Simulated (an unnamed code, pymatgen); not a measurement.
# BiP: diffraction from a script

Wanted: positions, intensities and indices of the lines of BiP. A made-up structure: cell and coordinates come from a PBE relaxation of a made-up starting structure.

Library: pymatgen 2026.9.24; kinematic powder X-ray diffraction, neutral independent atoms without anomalous dispersion, Lorentz-polarisation factor of an unpolarised beam without monochromator.

## Run 1: Cu Kα (mean) X-rays, λ = 1.54184 Å

Contents of sample.cif:

```cif
data_sample
_cell_length_a 5.84993
_cell_length_b 5.84993
_cell_length_c 5.84993
_cell_angle_alpha 90.0000
_cell_angle_beta 90.0000
_cell_angle_gamma 90.0000
_space_group_name_H-M_alt 'P 1'
_space_group_IT_number 1
loop_
_space_group_symop_operation_xyz
  'x,y,z'
loop_
_atom_site_label
_atom_site_type_symbol
_atom_site_fract_x
_atom_site_fract_y
_atom_site_fract_z
_atom_site_occupancy
  Bi1 Bi 0.500000 0.000000 0.000000 1
  Bi2 Bi 0.500000 0.500000 0.500000 1
  Bi3 Bi 0.000000 0.000000 0.500000 1
  Bi4 Bi 0.000000 0.500000 0.000000 1
  P1 P 0.000000 0.000000 0.000000 1
  P2 P 0.000000 0.500000 0.500000 1
  P3 P 0.500000 0.000000 0.500000 1
  P4 P 0.500000 0.500000 0.000000 1
```

run.py:

```python
from pymatgen.analysis.diffraction.xrd import XRDCalculator
from pymatgen.core import Structure

s = Structure.from_file("sample.cif")
print(s.composition.formula, "|", len(s), "sites | density %.3f g/cm^3" % s.density)
calc = XRDCalculator(wavelength="CuKa", debye_waller_factors={"Bi": 0.55, "P": 0.84})
pat = calc.get_pattern(s, two_theta_range=(5, 120))
print("2theta      d       I   hkl x multiplicity")
for tt, d, i, hkls in zip(pat.x, pat.d_hkls, pat.y, pat.hkls):
    if i >= 2:
        print("%7.3f %7.4f %7.2f  " % (tt, d, i) + " ".join("(" + " ".join(map(str, h["hkl"])) + ")x%d" % h["multiplicity"] for h in hkls))
```

```console
$ python run.py
```

```text
Bi4 P4 | 8 sites | density 7.961 g/cm^3
2theta      d       I   hkl x multiplicity
 26.389  3.3775  100.00  (1 1 1)x8
 30.563  2.9250   96.03  (2 0 0)x6
 43.769  2.0683   70.15  (2 2 0)x12
 51.835  1.7638   48.64  (3 1 1)x24
 54.324  1.6887   24.13  (2 2 2)x8
 63.624  1.4625   10.99  (4 0 0)x6
 70.119  1.3421   19.23  (3 3 1)x24
 72.222  1.3081   29.75  (4 2 0)x24
 80.422  1.1941   21.98  (4 2 2)x24
 86.434  1.1258   14.68  (5 1 1)x24 (3 3 3)x8
 96.400  1.0341    7.54  (4 4 0)x12
102.455  0.9888   17.02  (5 3 1)x48
104.501  0.9750   17.34  (6 0 0)x6 (4 4 2)x24
112.913  0.9250   13.61  (6 2 0)x24
119.573  0.8921    8.60  (5 3 3)x24
```

Time and hardware: 1.4 s on 4 threads of Intel(R) Xeon(R) Platinum 8488C (Sapphire Rapids) (shared host), peak memory 0.18 GiB.

15 lines are printed; the strongest is 111 at 26.39° (d = 3.377 Å).

## Run 2: Cu Kα (mean) X-rays, λ = 1.54184 Å

Changes to sample.cif:

```diff
@@ -2 +2 @@
-_cell_length_a 5.84993
+_cell_length_a 5.84995
@@ -4 +4 @@
-_cell_length_c 5.84993
+_cell_length_c 5.84995
@@ -6 +6 @@
-_cell_angle_beta 90.0000
+_cell_angle_beta 89.7135
```

```console
$ python run.py
```

```text
Bi4 P4 | 8 sites | density 7.961 g/cm^3
2theta      d       I   hkl x multiplicity
 26.344  3.3831   78.42  (1 1 1)x4
 26.434  3.3718   77.78  (1 1 -1)x4
 30.563  2.9250   50.00  (0 2 0)x2
 30.564  2.9249  100.00  (2 0 0)x4
 43.654  2.0734   18.41  (2 0 2)x2
 43.769  2.0683   73.05  (2 2 0)x8
 43.885  2.0631   18.12  (2 0 -2)x2
 51.759  1.7662   25.44  (3 1 1)x8
 51.809  1.7646   12.68  (1 3 1)x4
 51.860  1.7630   12.64  (1 3 -1)x4
 51.911  1.7614   25.21  (3 1 -1)x8
 54.226  1.6915   18.95  (2 2 2)x4
 54.422  1.6859   18.74  (2 2 -2)x4
 63.624  1.4625    5.72  (0 4 0)x2
 63.624  1.4625   11.44  (4 0 0)x4
 69.929  1.3452    5.05  (3 1 3)x4
 70.056  1.3431   10.04  (3 3 1)x8
 70.183  1.3410    9.98  (3 3 -1)x8
 70.310  1.3389    4.97  (3 1 -3)x4
 72.055  1.3107    7.80  (4 0 2)x4
 72.222  1.3081   15.49  (2 4 0)x8
 72.222  1.3081   15.49  (4 2 0)x8
 72.390  1.3055    7.69  (4 0 -2)x4
 80.261  1.1961   11.50  (4 2 2)x8
 80.341  1.1951    5.74  (2 4 2)x4
 80.503  1.1931    5.71  (2 4 -2)x4
 80.584  1.1921   11.38  (4 2 -2)x8
 86.255  1.1277    2.88  (3 3 3)x4
 86.335  1.1269    5.75  (5 1 1)x8
 86.414  1.1260    2.87  (1 5 1)x4
 86.454  1.1256    2.86  (1 5 -1)x4
 86.535  1.1248    5.72  (5 1 -1)x8
[... 21 lines left out ...]
```

Run time: 1.3 s on 4 threads of Intel(R) Xeon(R) Platinum 8488C (Sapphire Rapids) (shared host), peak memory 0.18 GiB.

53 lines are printed; the strongest is 200 at 30.56° (d = 2.925 Å), with strain component xz (engineering shear), fractional coordinates held, strain = 0.005.

## Run 3: Cu Kα (mean) X-rays, λ = 1.54184 Å

Changes to sample.cif:

```diff
@@ -2 +2 @@
-_cell_length_a 5.84995
+_cell_length_a 5.85001
@@ -4 +4 @@
-_cell_length_c 5.84995
+_cell_length_c 5.85001
@@ -6 +6 @@
-_cell_angle_beta 89.7135
+_cell_angle_beta 89.4270
```

```console
$ python run.py
```

```text
Bi4 P4 | 8 sites | density 7.962 g/cm^3
2theta      d       I   hkl x multiplicity
 26.300  3.3887   78.74  (1 1 1)x4
 26.479  3.3662   77.47  (1 1 -1)x4
 30.563  2.9250   50.00  (0 2 0)x2
 30.565  2.9249  100.00  (2 0 0)x4
 43.540  2.0786   18.55  (2 0 2)x2
 43.770  2.0682   73.05  (2 2 0)x8
 44.001  2.0579   17.98  (2 0 -2)x2
 51.684  1.7686   25.55  (3 1 1)x8
 51.784  1.7654   12.70  (1 3 1)x4
 51.886  1.7622   12.63  (1 3 -1)x4
 51.988  1.7590   25.10  (3 1 -1)x8
 54.129  1.6943   19.06  (2 2 2)x4
 54.521  1.6831   18.63  (2 2 -2)x4
 63.624  1.4625    5.72  (0 4 0)x2
 63.626  1.4624   11.44  (4 0 0)x4
 69.740  1.3484    5.09  (3 1 3)x4
 69.994  1.3442   10.07  (3 3 1)x8
 70.248  1.3399    9.96  (3 3 -1)x8
 70.502  1.3357    4.93  (3 1 -3)x4
 71.890  1.3133    7.85  (4 0 2)x4
 72.222  1.3081   15.49  (2 4 0)x8
 72.224  1.3080   15.49  (4 2 0)x8
 72.559  1.3028    7.64  (4 0 -2)x4
 80.101  1.1981   11.57  (4 2 2)x8
 80.261  1.1961    5.75  (2 4 2)x4
 80.584  1.1921    5.69  (2 4 -2)x4
 80.747  1.1901   11.33  (4 2 -2)x8
 86.078  1.1296    2.89  (3 3 3)x4
 86.238  1.1279    5.76  (5 1 1)x8
 86.394  1.1262    2.87  (1 5 1)x4
 86.474  1.1254    2.86  (1 5 -1)x4
 86.637  1.1237    5.70  (5 1 -1)x8
[... 20 lines left out ...]
```

It took 1.3 s on 4 threads of Intel(R) Xeon(R) Platinum 8488C (Sapphire Rapids), on a shared host, peak memory 0.18 GiB.

52 lines are printed; the strongest is 200 at 30.57° (d = 2.925 Å), with strain component xz (engineering shear), fractional coordinates held, strain = 0.01.

## Run 4: Cu Kα (mean) X-rays, λ = 1.54184 Å

Changes to sample.cif:

```diff
@@ -2 +2 @@
-_cell_length_a 5.85001
+_cell_length_a 5.85023
@@ -4 +4 @@
-_cell_length_c 5.85001
+_cell_length_c 5.85023
@@ -6 +6 @@
-_cell_angle_beta 89.4270
+_cell_angle_beta 88.8541
```

```console
$ python run.py
```

```text
Bi4 P4 | 8 sites | density 7.962 g/cm^3
2theta      d       I   hkl x multiplicity
 26.212  3.3999   79.41  (1 1 1)x4
 26.570  3.3548   76.85  (1 1 -1)x4
 30.563  2.9250   50.02  (0 2 0)x2
 30.568  2.9245  100.00  (2 0 0)x4
 43.314  2.0889   18.85  (2 0 2)x2
 43.773  2.0681   73.06  (2 2 0)x8
 44.234  2.0476   17.70  (2 0 -2)x2
 51.538  1.7733   25.78  (3 1 1)x8
 51.735  1.7670   12.74  (1 3 1)x4
 51.937  1.7606   12.59  (1 3 -1)x4
 52.145  1.7540   24.88  (3 1 -1)x8
 53.937  1.6999   19.28  (2 2 2)x4
 54.721  1.6774   18.43  (2 2 -2)x4
 63.624  1.4625    5.72  (0 4 0)x2
 63.634  1.4623   11.44  (4 0 0)x4
 69.367  1.3548    5.17  (3 1 3)x4
 69.871  1.3462   10.12  (3 3 1)x8
 70.379  1.3377    9.91  (3 3 -1)x8
 70.891  1.3293    4.85  (3 1 -3)x4
 71.564  1.3185    7.96  (4 0 2)x4
 72.224  1.3080   15.50  (2 4 0)x8
 72.232  1.3079   15.49  (4 2 0)x8
 72.902  1.2976    7.54  (4 0 -2)x4
 79.787  1.2020   11.69  (4 2 2)x8
 80.103  1.1981    5.78  (2 4 2)x4
 80.749  1.1901    5.66  (2 4 -2)x4
 81.079  1.1861   11.21  (4 2 -2)x8
 85.726  1.1333    2.92  (3 3 3)x4
 86.050  1.1299    5.79  (5 1 1)x8
 86.355  1.1266    2.87  (1 5 1)x4
 86.515  1.1250    2.86  (1 5 -1)x4
 86.848  1.1215    5.67  (5 1 -1)x8
[... 20 lines left out ...]
```

Time and hardware: 1.3 s on 4 threads of Intel(R) Xeon(R) Platinum 8488C (Sapphire Rapids), on a shared host, peak memory 0.18 GiB.

52 lines are printed; the strongest is 200 at 30.57° (d = 2.925 Å), with strain component xz (engineering shear), fractional coordinates held, strain = 0.02.

## Run 5: Cu Kα (mean) X-rays, λ = 1.54184 Å

Changes to sample.cif:

```diff
@@ -2,3 +2,3 @@
-_cell_length_a 5.85023
-_cell_length_b 5.84993
-_cell_length_c 5.85023
+_cell_length_a 5.87918
+_cell_length_b 5.87918
+_cell_length_c 5.87918
@@ -6 +6 @@
-_cell_angle_beta 88.8541
+_cell_angle_beta 90.0000
```

```console
$ python run.py
```

```text
Bi4 P4 | 8 sites | density 7.843 g/cm^3
2theta      d       I   hkl x multiplicity
 26.255  3.3943  100.00  (1 1 1)x8
 30.408  2.9396   96.16  (2 0 0)x6
 43.540  2.0786   70.39  (2 2 0)x12
 51.558  1.7726   48.83  (3 1 1)x24
 54.032  1.6972   24.25  (2 2 2)x8
 63.270  1.4698   11.05  (4 0 0)x6
 69.720  1.3488   19.32  (3 3 1)x24
 71.807  1.3146   29.90  (4 2 0)x24
 79.940  1.2001   22.06  (4 2 2)x24
 85.899  1.1314   14.70  (5 1 1)x24 (3 3 3)x8
 95.764  1.0393    7.52  (4 4 0)x12
101.748  0.9938   16.91  (5 3 1)x48
103.768  0.9799   17.22  (6 0 0)x6 (4 4 2)x24
112.058  0.9296   13.44  (6 2 0)x24
118.601  0.8966    8.44  (5 3 3)x24
```

Time and hardware: 1.3 s on 4 threads of Intel(R) Xeon(R) Platinum 8488C (Sapphire Rapids), with other jobs on the host, peak memory 0.18 GiB.

15 lines are printed; the strongest is 111 at 26.25° (d = 3.394 Å), with all axes scaled by 1.005.

**Reading.** The cell of run 1 is cubic, Fm-3m. All indices obey h, k, l all odd or all even, so the lattice is face-centred (F). The space group sets no further condition on zones or rows. Absences alone leave F23, Fm-3, F432, F-43m and Fm-3m; intensities must choose among them.

[Logs are printed without paths, hosts, clocks, repeated set-up lines and the standing remarks that a program may print on its own settings, such as how far it seeks lower states.]

[A formula made up here can match a known compound.]
